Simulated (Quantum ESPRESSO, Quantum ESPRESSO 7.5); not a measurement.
## 2H-WTe2, 1 layer, stepped through biaxial strain

Wanted: a table for 2H-WTe2, 1 layer against biaxial strain, and what can be fitted to it.

Program: Quantum ESPRESSO 7.5. Level of theory: plane-wave DFT, PBE, GBRV ultrasoft pseudopotentials. Results are calculated unless marked as measured.

### 1. Set-up

The cell holds 3 atoms: 2 Te and 1 W. Its edges and angles: a = 3.550 Å, b = 3.550 Å, c = 18.984 Å, α = 90.0°, β = 90.0°, γ = 120.0°. It derives from WTe2. Vacuum lies along c.

Set-up: Cell and atoms are first relaxed; each strained cell is then held and the atoms relax in it. A periodic run with 15 Å of vacuum in the starting cell gives the vacuum levels, and bands follow along a path. The bands are repeated with spin-orbit coupling and fully relativistic files.

Members -2, -1, 0, 1 and 2 took the same steps and show in the table alone.

### 2. Relaxing cell and ions of the reference

What the set-up leaves free in this member is relaxed.

Contents of ref.relax.in:

```
&control
  prefix = 'ref.relax'
  outdir = './out'
  pseudo_dir = './pseudo'
  nstep = 80
  forc_conv_thr = 0.0004
  calculation = 'vc-relax'
  etot_conv_thr = 1e-06
/
&system
  ibrav = 0
  nat = 3
  ntyp = 2
  ecutwfc = 50
  ecutrho = 250
  occupations = 'smearing'
  smearing = 'fd'
  degauss = 0.004
/
&electrons
  conv_thr = 1e-09
  mixing_beta = 0.4
  electron_maxstep = 120
  mixing_mode = 'plain'
/
&ions
/
&cell
  cell_dofree = '2Dxy'
  press_conv_thr = 0.3
/
ATOMIC_SPECIES
  Te  127.6000  te_pbe_v1.uspp.F.UPF
  W   183.8400  w_pbe_v1.2.uspp.F.UPF
CELL_PARAMETERS angstrom
  3.55000000000000 0.00000000000000 0.00000000000000
  -1.77500000000000 3.07439018343476 0.00000000000000
  0.00000000000000 0.00000000000000 18.98363184376602
ATOMIC_POSITIONS crystal
  Te  0.333333333300 0.666666666700 0.395077193960
  W   0.000000000000 0.000000000000 0.500000000000
  Te  0.333333333300 0.666666666700 0.604922806040
K_POINTS automatic
  12 12 1 0 0 0
```

On the command line:

```bash
OMP_NUM_THREADS=1 mpirun -n 4 pw.x -nk 4 -in ref.relax.in > ref.relax.out
```

The log of the run:

```text
Program PWSCF v.7.5 starts
[citation notice left out]

     Parallel version (MPI & OpenMP), running on       4 processor cores
     Number of MPI processes:                 4
     Threads/MPI process:                     1

     MPI processes distributed on     1 nodes
[...]
Current dimensions of program PWSCF are:
     Max number of different atomic species (ntypx) = 10
     Max number of k-points (npk) =  40000
     Max angular momentum in pseudopotentials (lmaxx) =  4
     Message from routine setup:
     using ibrav=0 with symmetry is DISCOURAGED, use correct ibrav instead

     K-points division:     npool     =       4
     Subspace diagonalization in iterative solution of the eigenvalue problem:
     a serial algorithm will be used

     G-vector sticks info
     --------------------
     sticks:   dense  smooth     PW     G-vecs:    dense   smooth      PW
     Sum         769     613    187                93277    66605   10773

     Using Slab Decomposition

     bravais-lattice index     =            0
     lattice parameter (alat)  =       6.7085  a.u.
     unit-cell volume          =    1398.1805 (a.u.)^3
     number of atoms/cell      =            3
     number of atomic types    =            2
     number of electrons       =        26.00
     number of Kohn-Sham states=           17
     kinetic-energy cutoff     =      50.0000  Ry
     charge density cutoff     =     250.0000  Ry
     scf convergence threshold =      1.0E-09
     mixing beta               =       0.4000
     number of iterations used =            8  plain     mixing
     energy convergence thresh.=      1.0E-06
     force convergence thresh. =      4.0E-04
     press convergence thresh. =      3.0E-01
     Exchange-correlation= SLA  PW   PBE  PBE
                           (   1   4   3   4   0   0   0)
     nstep                     =           80

     celldm(1)=   6.708528  celldm(2)=   0.000000  celldm(3)=   0.000000
     celldm(4)=   0.000000  celldm(5)=   0.000000  celldm(6)=   0.000000

     crystal axes: (cart. coord. in units of alat)
               a(1) = (   1.000000   0.000000   0.000000 )
               a(2) = (  -0.500000   0.866025   0.000000 )
               a(3) = (   0.000000   0.000000   5.347502 )

     reciprocal axes: (cart. coord. in units 2 pi/alat)
               b(1) = (  1.000000  0.577350 -0.000000 )
               b(2) = (  0.000000  1.154701  0.000000 )
               b(3) = (  0.000000 -0.000000  0.187003 )

     PseudoPot. # 1 for Te read from file:
     ./pseudo/te_pbe_v1.uspp.F.UPF
     Pseudo is Ultrasoft + core correction, Zval =  6.0
     Generated by new atomic code, or converted to UPF format
     Using radial grid of  891 points,  5 beta functions with:
                l(1) =   0
                l(2) =   0
                l(3) =   1
                l(4) =   1
                l(5) =   2
     Q(r) pseudized with  6 coefficients,  rinner =    1.800   1.800   1.800
                                                       1.800   1.800

     PseudoPot. # 2 for W  read from file:
     ./pseudo/w_pbe_v1.2.uspp.F.UPF
     Pseudo is Ultrasoft + core correction, Zval = 14.0
     Generated by new atomic code, or converted to UPF format
     Using radial grid of  923 points,  8 beta functions with:
                l(1) =   0
                l(2) =   0
                l(3) =   0
                l(4) =   1
                l(5) =   1
                l(6) =   2
                l(7) =   2
                l(8) =   3
     Q(r) pseudized with  6 coefficients,  rinner =    1.350   1.350   1.350
                                                       1.350   1.350   1.350
                                                       1.350

     atomic species   valence    mass     pseudopotential
     Te                6.00   127.60000     Te( 1.00)
     W                14.00   183.84000     W ( 1.00)

     12 Sym. Ops. (no inversion) found

   Cartesian axes

     site n.     atom                  positions (alat units)
         1        Te     tau(   1) = (  -0.0000000   0.5773503   2.1126761  )
         2        W      tau(   2) = (   0.0000000   0.0000000   2.6737510  )
         3        Te     tau(   3) = (  -0.0000000   0.5773503   3.2348259  )

     number of k points=    19  Fermi-Dirac smearing, width (Ry)=  0.0040
                       cart. coord. in units 2pi/alat
        k(    1) = (   0.0000000   0.0000000   0.0000000), wk =   0.0138889
        k(    2) = (   0.0000000   0.0962250   0.0000000), wk =   0.0833333
        k(    3) = (   0.0000000   0.1924501   0.0000000), wk =   0.0833333
        k(    4) = (   0.0000000   0.2886751   0.0000000), wk =   0.0833333
        k(    5) = (   0.0000000   0.3849002   0.0000000), wk =   0.0833333
        k(    6) = (   0.0000000   0.4811252   0.0000000), wk =   0.0833333
        k(    7) = (   0.0000000  -0.5773503   0.0000000), wk =   0.0416667
        k(    8) = (   0.0833333   0.1443376   0.0000000), wk =   0.0833333
        k(    9) = (   0.0833333   0.2405626   0.0000000), wk =   0.1666667
        k(   10) = (   0.0833333   0.3367877   0.0000000), wk =   0.1666667
[...]
k(   19) = (   0.3333333   0.5773503   0.0000000), wk =   0.0277778

     Dense  grid:    93277 G-vectors     FFT dimensions: (  36,  36, 192)

     Smooth grid:    66605 G-vectors     FFT dimensions: (  32,  32, 162)

     Estimated max dynamical RAM per process >     234.96 MB

     Estimated total dynamical RAM >     871.52 MB

     Initial potential from superposition of free atoms

     starting charge      25.8992, renormalised to      26.0000

     negative rho (up, down):  6.196E-02 0.000E+00
     Starting wfcs are   21 randomized atomic wfcs

     total cpu time spent up to now is        1.7 secs

     per-process dynamical memory:    84.2 Mb

     Self-consistent Calculation

     iteration #  1     ecut=    50.00 Ry     beta= 0.40
     Davidson diagonalization with overlap
     ethr =  1.00E-02,  avg # of iterations =  2.0

     Threshold (ethr) on eigenvalues was too large:
     Diagonalizing with lowered threshold

     Davidson diagonalization with overlap
     ethr =  5.40E-04,  avg # of iterations =  1.6

     negative rho (up, down):  6.404E-02 0.000E+00

     total cpu time spent up to now is        4.4 secs

     total energy              =    -212.07348356 Ry
     estimated scf accuracy    <       0.15596245 Ry

     iteration #  2     ecut=    50.00 Ry     beta= 0.40
[...]
negative rho (up, down):  6.419E-02 0.000E+00

[...]
enthalpy           old  =    -212.1222073928 Ry
     enthalpy           new  =    -212.1326705524 Ry

     CASE: enthalpy          _new < enthalpy          _old

     new trust radius        =       0.0803963829 bohr
     new conv_thr            =       0.0000000010 Ry

     new unit-cell volume =   1381.45903 a.u.^3 (   204.71111 Ang^3 )
     density =      3.56133 g/cm^3

CELL_PARAMETERS (angstrom)
   3.528708121   0.000000000   0.000000000
  -1.764354060   3.055950875   0.000000000
   0.000000000   0.000000000  18.983631844

ATOMIC_POSITIONS (crystal)
Te               0.3333333333        0.6666666667        0.3993556291
W                0.0000000000        0.0000000000        0.5000000000
Te               0.3333333333        0.6666666667        0.6006443709

[...]
NEW-OLD atomic charge density approx. for the potential
     New effective cutoffs (rho, wfc):  252.84   50.60

     negative rho (up, down):  6.709E-02 0.000E+00

     total cpu time spent up to now is       40.1 secs

     per-process dynamical memory:    91.5 Mb

     Self-consistent Calculation

     iteration #  1     ecut=    50.00 Ry     beta= 0.40
     Davidson diagonalization with overlap
     ethr =  1.00E-06,  avg # of iterations =  7.2

     negative rho (up, down):  6.709E-02 0.000E+00

     total cpu time spent up to now is       42.7 secs

     total energy              =    -212.14021665 Ry
     estimated scf accuracy    <       0.00156548 Ry

[...]
iteration #  8     ecut=    50.00 Ry     beta= 0.40
[...]
negative rho (up, down):  6.709E-02 0.000E+00

[...]
End of self-consistent calculation

[...]
the Fermi energy is     1.4982 ev

!    total energy              =    -212.14083421 Ry
     estimated scf accuracy    <          9.7E-10 Ry
     smearing contrib. (-TS)   =      -0.00000037 Ry
     internal energy E=F+TS    =    -212.14083384 Ry

     The total energy is F=E-TS. E is the sum of the following terms:
     one-electron contribution =    -769.03183622 Ry
     hartree contribution      =     385.37705545 Ry
     xc contribution           =     -70.05738481 Ry
     ewald contribution        =     241.57133173 Ry

     convergence has been achieved in   8 iterations

     negative rho (up, down):  6.709E-02 0.000E+00

     Forces acting on atoms (cartesian axes, Ry/au):

     atom    1 type  1   force =     0.00000000    0.00000000    0.03785726
     atom    2 type  2   force =     0.00000000    0.00000000    0.00000000
     atom    3 type  1   force =     0.00000000    0.00000000   -0.03785726

     Total force =     0.053538     Total SCF correction =     0.000069

     Computing stress (Cartesian axis) and pressure

     negative rho (up, down):  6.709E-02 0.000E+00
          total   stress  (Ry/bohr**3)                   (kbar)     P=      -13.12
  -0.00003323  -0.00000000  -0.00000000           -4.89       -0.00       -0.00
   0.00000000  -0.00003323   0.00000000            0.00       -4.89        0.00
   0.00000000   0.00000000  -0.00020113            0.00        0.00      -29.59

     Energy error            =      8.2E-03 Ry
     Gradient error          =      3.8E-02 Ry/Bohr
     Cell gradient error     =      4.9E+00 kbar

     number of scf cycles    =   3
     number of bfgs steps    =   2

     enthalpy           old  =    -212.1326705524 Ry
     enthalpy           new  =    -212.1408342102 Ry

     CASE: enthalpy          _new < enthalpy          _old

     new trust radius        =       0.1205945744 bohr
     new conv_thr            =       0.0000000009 Ry

     new unit-cell volume =   1372.75275 a.u.^3 (   203.42097 Ang^3 )
     density =      3.58391 g/cm^3

CELL_PARAMETERS (angstrom)
   3.517571177   0.000000000   0.000000000
  -1.758785589   3.046305999   0.000000000
   0.000000000   0.000000000  18.983631844

ATOMIC_POSITIONS (crystal)
Te               0.3333333333        0.6666666667        0.4027172567
W                0.0000000000        0.0000000000        0.5000000000
Te               0.3333333333        0.6666666667        0.5972827433

[...]
NEW-OLD atomic charge density approx. for the potential
     New effective cutoffs (rho, wfc):  254.43   50.92

     negative rho (up, down):  6.719E-02 0.000E+00

     total cpu time spent up to now is       56.2 secs

     per-process dynamical memory:    91.5 Mb

[...]
!    total energy              =    -212.14596513 Ry
[...]
Total force =     0.005699     Total SCF correction =     0.000033
[...]
number of bfgs steps    =   3
[...]
new trust radius        =       0.0116574202 bohr
[...]
!    total energy              =    -212.14616564 Ry
[...]
Total force =     0.002099     Total SCF correction =     0.000017
[...]
number of bfgs steps    =   4
[...]
new trust radius        =       0.0128231622 bohr
[...]
!    total energy              =    -212.14640086 Ry
[...]
Total force =     0.000233     Total SCF correction =     0.000004
[...]
number of bfgs steps    =   5
[...]
new trust radius        =       0.0192347433 bohr
[...]
!    total energy              =    -212.14667921 Ry
[...]
Total force =     0.000825     Total SCF correction =     0.000004
[...]
number of bfgs steps    =   6
[...]
new trust radius        =       0.0288521150 bohr
[...]
!    total energy              =    -212.14695927 Ry
[...]
Total force =     0.001222     Total SCF correction =     0.000003
[...]
number of bfgs steps    =   7
[...]
new trust radius        =       0.0349646560 bohr
[...]
!    total energy              =    -212.14708519 Ry
[...]
Total force =     0.000699     Total SCF correction =     0.000001
[...]
number of bfgs steps    =   8
[...]
new trust radius        =       0.0011278473 bohr
[...]
!    total energy              =    -212.14708602 Ry
[...]
Total force =     0.000252     Total SCF correction =     0.000001
[...]
Self-consistent Calculation

     iteration #  1     ecut=    50.00 Ry     beta= 0.40
     Davidson diagonalization with overlap
     ethr =  1.00E-06,  avg # of iterations = 12.8

     negative rho (up, down):  6.371E-02 0.000E+00

     total cpu time spent up to now is      180.1 secs

     total energy              =    -212.10303222 Ry
     estimated scf accuracy    <       0.14772552 Ry

[...]
iteration # 14     ecut=    50.00 Ry     beta= 0.40
[...]
negative rho (up, down):  6.660E-02 0.000E+00

[...]
End of self-consistent calculation

          k = 0.0000 0.0000 0.0000 (  8427 PWs)   bands (ev):

   -73.2899 -37.4845 -37.4468 -37.4468 -12.2295 -11.0891  -4.8213  -1.2365
    -1.0647  -1.0647  -0.1671  -0.1671   0.2584   3.7319   3.7319   3.9746
     3.9746

          k =-0.0000 0.0958 0.0000 (  8455 PWs)   bands (ev):

   -73.2897 -37.4834 -37.4531 -37.4483 -12.1313 -11.0248  -4.7073  -1.3800
    -1.3366  -0.9847  -0.3136  -0.1723   0.2480   3.3910   3.4123   3.7816
     3.8540

          k =-0.0000 0.1915 0.0000 (  8463 PWs)   bands (ev):

   -73.2892 -37.4802 -37.4700 -37.4525 -11.8460 -10.8389  -4.3835  -2.0364
    -1.7589  -0.7606  -0.6632  -0.3475   0.1502   2.6626   3.0018   3.3501
     4.1180

          k =-0.0000 0.2873 0.0000 (  8473 PWs)   bands (ev):

   -73.2884 -37.4931 -37.4757 -37.4581 -11.4047 -10.5553  -3.9
[key lines of the parts left out:]
total energy              =    -212.14713539 Ry
the Fermi energy is     1.2963 ev
convergence has been achieved in   6 iterations
```

It took 3.4 min on 4 MPI ranks of Arm Neoverse V1, shared host; peak memory 1 GiB; 14 min of CPU time.

Step by step:

| step | energy less that of the first step (eV) | largest force (eV/Å) | volume (Å³) |
| --- | --- | --- | --- |
| 1 | 0.0000 | 1.8792 | 207.19 |
| 2 | -0.1424 | 1.4755 | 205.90 |
| 3 | -0.2534 | 0.9733 | 204.71 |
| 4 | -0.3232 | 0.1036 | 203.42 |
| 5 | -0.3260 | 0.0382 | 203.84 |
| 6 | -0.3292 | 0.0042 | 204.55 |
| 7 | -0.3330 | 0.0150 | 205.61 |
| 8 | -0.3368 | 0.0222 | 207.20 |
| 9 | -0.3385 | 0.0127 | 209.15 |
| 10 | -0.3385 | 0.0046 | 209.21 |
| 11 | -0.3392 | 0.0046 | 209.21 |

| cell as run | before | after | change |
| --- | --- | --- | --- |
| a (Å) | 3.550 | 3.567 | +0.5 % |
| b (Å) | 3.550 | 3.567 | +0.5 % |

The atoms that moved most (Å, along periodic axes as changes of fractional coordinates times the final cell, across vacuum about the mean position):

| atom | dx | dy | dz | length |
| --- | --- | --- | --- | --- |
| Te3 | 0.000 | 0.000 | -0.173 | 0.173 |
| Te1 | 0.000 | 0.000 | 0.173 | 0.173 |

Final coordinates:

```xyz
3
Lattice="3.5673 0.0000 0.0000 -1.7836 3.0893 0.0000 0.0000 0.0000 18.9836" Properties=species:S:1:pos:R:3
Te    0.0000    2.0596    7.6732
W     0.0000    0.0000    9.4918
Te    0.0000    2.0596   11.3104
```

 The last row is no step: it is a fresh SCF in the final cell with a new plane-wave basis, -1 meV from the row before.

This step gave:

- free energy: -2886.4088 eV
- Fermi energy: 1.296 eV

(Part 1 of 7 ends here.)

[Logs are printed without paths, hosts, clocks, repeated set-up lines and the standing remarks that a program may print on its own settings, such as how far it seeks lower states.]

[Hosts, paths, dates, database ids (printed as entryN), source tags and the programs' standing remarks are cut or masked in the printed files.]

[Maps of the electrostatic potential energy from the unnamed code leave out the sawtooth potential of an applied field or a dipole correction, so their vacuum need not be flat; planar profiles and work functions include it.]
